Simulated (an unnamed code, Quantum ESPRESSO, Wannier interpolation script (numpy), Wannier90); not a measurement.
# free-standing square Fe monolayer, spacing 2.394 A: intrinsic Hall effects, part 2 of 3

How large a transverse current does the Berry curvature of free-standing square Fe monolayer, spacing 2.394 A drive, and how does it follow the filling?

Quantum ESPRESSO and Wannier90; PBE, plane waves, spinors with spin–orbit coupling; Wannier interpolation.

So far. Step 2 (Self-consistent run): The run ends ferromagnetic, in the typed pattern.

## (7) Check of the interpolation

Level of this step: PBE plane-wave DFT on spinors with spin-orbit coupling, PseudoDojo norm-conserving fully relativistic potentials; Wannier interpolation (Wannier90).

Before any sum the model is held against the path.

The input, w.win:

```
(the same file with)
geninterp = true
```

Run with:

```sh
$ OMP_NUM_THREADS=1 postw90.x w > geninterp.out
```

What it wrote:

```text
[excerpt: banners, tables of k-points and intermediate centres left out]
                                    SYSTEM
                                    ------
                              Lattice Vectors (Ang)
                    a_1     2.394000   0.000000   0.000000
                    a_2     0.000000   2.394000   0.000000
                    a_3     0.000000   0.000000  14.000000
                   Unit Cell Volume:      80.23730  (Ang^3)
                        Reciprocal-Space Vectors (Ang^-1)
                    b_1     2.624555   0.000000   0.000000
                    b_2     0.000000   2.624555   0.000000
                    b_3     0.000000   0.000000   0.448799
 *----------------------------------------------------------------------------*
 |   Site       Fractional Coordinate          Cartesian Coordinate (Ang)     |
 +----------------------------------------------------------------------------+
 | fe   1   0.00000   0.00000   0.50000   |    0.00000   0.00000   7.00000    |
 *----------------------------------------------------------------------------*
 *-------------------------------- POSTW90 -----------------------------------*
 |  Number of Wannier Functions               :                18             |
 |  Number of electrons per state             :                 1             |
 |  Scissor shift applied to conduction bands :             0.000             |
 |  Number of valence bands                   :       not defined             |
 |  Fermi energy (eV)                         :             0.000             |
 |  Output verbosity (1=low, 5=high)          :                 1             |
 |  Timing Level (1=low, 5=high)              :                 1             |
 |  Optimisation (0=memory, 3=speed)          :                 3             |
[... cut ...]
 *----------------------------------------------------------------------------*
 *----------------------------------------------------------------------------*
 *------------------------Generic Band Interpolation--------------------------*
 |  Compute Properties at given k-points      :                 T             |
 |  Calculate band gradients                  :                 F             |
 |  Write data into a single file             :                 T             |
 *----------------------------------------------------------------------------*
 *---------------------------------- K-MESH ----------------------------------*
 +----------------------------------------------------------------------------+
 |                    Distance to Nearest-Neighbour Shells                    |
 |                    ------------------------------------                    |
 |          Shell             Distance (Ang^-1)          Multiplicity         |
 |          -----             -----------------          ------------         |
 +----------------------------------------------------------------------------+
 | The b-vectors are chosen automatically                                     |
 | The following shells are used:                       1,  2                 |
 +----------------------------------------------------------------------------+
 |                        Shell   # Nearest-Neighbours                        |
 |                        -----   --------------------                        |
 |                          1               4                                 |
 |                          2               2                                 |
 +----------------------------------------------------------------------------+
 | Completeness relation is fully satisfied [Eq. (B1), PRB 56, 12847 (1997)]  |
 +----------------------------------------------------------------------------+
 |                  b_k Vectors (Ang^-1) and Weights (Ang^2)                  |
 |                  ----------------------------------------                  |
 |            No.         b_k(x)      b_k(y)      b_k(z)        w_b           |
 |            ---        --------------------------------     --------        |
 +----------------------------------------------------------------------------+
 |                           b_k Directions (Ang^-1)                          |
 |                           -----------------------                          |
 |            No.           x           y           z                         |
 |            ---        --------------------------------                     |
 +----------------------------------------------------------------------------+
 Reading restart information from file w.chk :
 written on   at 21:05:30 ... done
 *---------------------------------------------------------------------------*
 |                      Generic Band Interpolation routines                  |
 *---------------------------------------------------------------------------*
 |                                All done.                                  |
 *---------------------------------------------------------------------------*
 All done: postw90 exiting
```

Wannier model against the run's bands. Electronic bands along the path, in eV, zero at the Fermi level; # counts the bands kept:

```csv
point,#5,#6,#7,#8,#9,#10,#11,#12
Γ,-1.82,-1.40,-1.33,-0.74,-0.20,0.08,0.33,1.66
halfway,-2.70,-1.32,-1.29,-1.03,-0.47,0.49,1.78,2.05
X,-1.65,-1.19,-1.16,1.09,1.09,1.23,1.39,1.90
halfway,-1.36,-1.22,-0.69,0.33,0.68,1.57,3.95,4.81
M,-1.88,-0.20,-0.16,0.55,1.93,3.39,7.28,7.44
halfway,-2.21,-2.11,-0.92,-0.28,-0.11,0.74,0.94,1.50
Γ,-1.82,-1.40,-1.33,-0.74,-0.20,0.08,0.33,1.66
```

The same for DFT:

```csv
point,#5,#6,#7,#8,#9,#10,#11,#12
Γ,-1.82,-1.40,-1.33,-0.74,-0.20,0.08,0.33,1.66
X,-1.65,-1.19,-1.16,1.09,1.09,1.23,1.39,1.90
M,-1.88,-0.20,-0.16,0.55,1.93,3.19,7.16,7.32
Γ,-1.82,-1.40,-1.33,-0.74,-0.20,0.08,0.33,1.66
```

This step gave:

* miss along the path near the Fermi energy, r.m.s.: 0.0379 eV
* miss along the path near the Fermi energy, largest: 0.2614 eV

## (8) Hall conductivity by postw90

postw90 sums the same curvature point by point at zero temperature, here on a coarse mesh as a check of size and sign.

The input, w.win:

```
(the same file with)
berry = true
berry_task = ahc
berry_kmesh = 66 66 1
berry_curv_adpt_kmesh = 3
berry_curv_adpt_kmesh_thresh = 200
fermi_energy_min = -1.9989
fermi_energy_max = 0.0011
fermi_energy_step = 0.1
```

Run with:

```sh
$ OMP_NUM_THREADS=1 mpirun -n 2 postw90.x w > ahc.out
```

What it wrote:

```text
[excerpt: banners, tables of k-points and intermediate centres left out]
                                    SYSTEM
                                    ------
                              Lattice Vectors (Ang)
                    a_1     2.394000   0.000000   0.000000
                    a_2     0.000000   2.394000   0.000000
                    a_3     0.000000   0.000000  14.000000
                   Unit Cell Volume:      80.23730  (Ang^3)
                        Reciprocal-Space Vectors (Ang^-1)
                    b_1     2.624555   0.000000   0.000000
                    b_2     0.000000   2.624555   0.000000
                    b_3     0.000000   0.000000   0.448799
 *----------------------------------------------------------------------------*
 |   Site       Fractional Coordinate          Cartesian Coordinate (Ang)     |
 +----------------------------------------------------------------------------+
 | fe   1   0.00000   0.00000   0.50000   |    0.00000   0.00000   7.00000    |
 *----------------------------------------------------------------------------*
 *-------------------------------- POSTW90 -----------------------------------*
 |  Number of Wannier Functions               :                18             |
 |  Number of electrons per state             :                 1             |
 |  Scissor shift applied to conduction bands :             0.000             |
 |  Number of valence bands                   :       not defined             |
 |  Fermi energy     :      21 steps from   -1.999 to    0.001 eV             |
 |  Output verbosity (1=low, 5=high)          :                 1             |
 |  Timing Level (1=low, 5=high)              :                 1             |
 |  Optimisation (0=memory, 3=speed)          :                 3             |
[... cut ...]
 ==========     0.0000    -0.0000  -212.8572
 Fermi energy (ev):   -0.9989
  Points triggering refinement:    0( 0.00%)
 AHC (S/cm)       x          y          z
 ==========     0.0000    -0.0000  -247.5793
 Fermi energy (ev):   -0.8989
  Points triggering refinement:    0( 0.00%)
 AHC (S/cm)       x          y          z
 ==========    -0.0000     0.0000   -64.6143
 Fermi energy (ev):   -0.7989
  Points triggering refinement:    0( 0.00%)
 AHC (S/cm)       x          y          z
 ==========    -0.0000     0.0000   -50.6635
 Fermi energy (ev):   -0.6989
  Points triggering refinement:    0( 0.00%)
 AHC (S/cm)       x          y          z
 ==========    -0.0000     0.0000   -41.2956
 Fermi energy (ev):   -0.5989
  Points triggering refinement:    0( 0.00%)
 AHC (S/cm)       x          y          z
 ==========    -0.0000    -0.0000   -35.3413
 Fermi energy (ev):   -0.4989
  Points triggering refinement:    0( 0.00%)
 AHC (S/cm)       x          y          z
 ==========    -0.0000     0.0000   -23.0238
 Fermi energy (ev):   -0.3989
  Points triggering refinement:    0( 0.00%)
 AHC (S/cm)       x          y          z
 ==========     0.0000     0.0000   -21.3816
 Fermi energy (ev):   -0.2989
  Points triggering refinement:    0( 0.00%)
 AHC (S/cm)       x          y          z
 ==========     0.0000     0.0000   -23.4467
 Fermi energy (ev):   -0.1989
  Points triggering refinement:    0( 0.00%)
 AHC (S/cm)       x          y          z
 ==========     0.0000     0.0000   -22.1972
 Fermi energy (ev):   -0.0989
  Points triggering refinement:    0( 0.00%)
 AHC (S/cm)       x          y          z
 ==========     0.0000     0.0000   -20.6018
 Fermi energy (ev):    0.0011
  Points triggering refinement:    0( 0.00%)
 AHC (S/cm)       x          y          z
 ==========     0.0000     0.0000   -20.6846
 All done: postw90 exiting
```

T = 0 K, mesh [66, 66, 1]. Anomalous Hall conductivity, xy against shift of the Fermi energy, zero at the Fermi energy typed for the model:

```csv
shift of the Fermi energy (eV),"anomalous Hall conductivity, xy (e²/h)"
-1.000,-0.202
-0.900,-0.185
-0.800,-0.262
-0.700,-0.605
-0.600,-1.86
-0.500,-0.554
-0.400,-0.498
-0.300,-0.817
-0.200,-1.55
-0.100,-0.769
0.000,-0.895
0.100,-0.233
0.200,-0.183
0.300,-0.149
0.400,-0.128
0.500,-0.083
0.600,-0.077
0.700,-0.085
0.800,-0.08
0.900,-0.074
1.000,-0.075
```

The scan is centred on the Fermi energy typed for the model. At zero temperature and on this coarse mesh it is a rough check: at zero shift it gives -0.895 against -0.924 from the script's dense sum, whose Fermi energy is moved by -38 meV.

[end of part 2 of 3]

[Logs and program files are shortened in this print: banners, set-up blocks, solver, clock and traceback lines can be left out without a mark of their own.]

[Logs are printed without paths, hosts, clocks, repeated set-up lines and the standing remarks that a program may print on its own settings, such as how far it seeks lower states.]

[Hosts, paths, dates, database ids (printed as entryN), source tags and the programs' standing remarks are cut or masked in the printed files.]

[Where a cell is said to come from a database of computed structures, the database is the Materials Project.]

[Lattice constants of own cells that a recipe calls measured were typed without a cited source.]

[This study's Quantum ESPRESSO runs used version 7.5.]
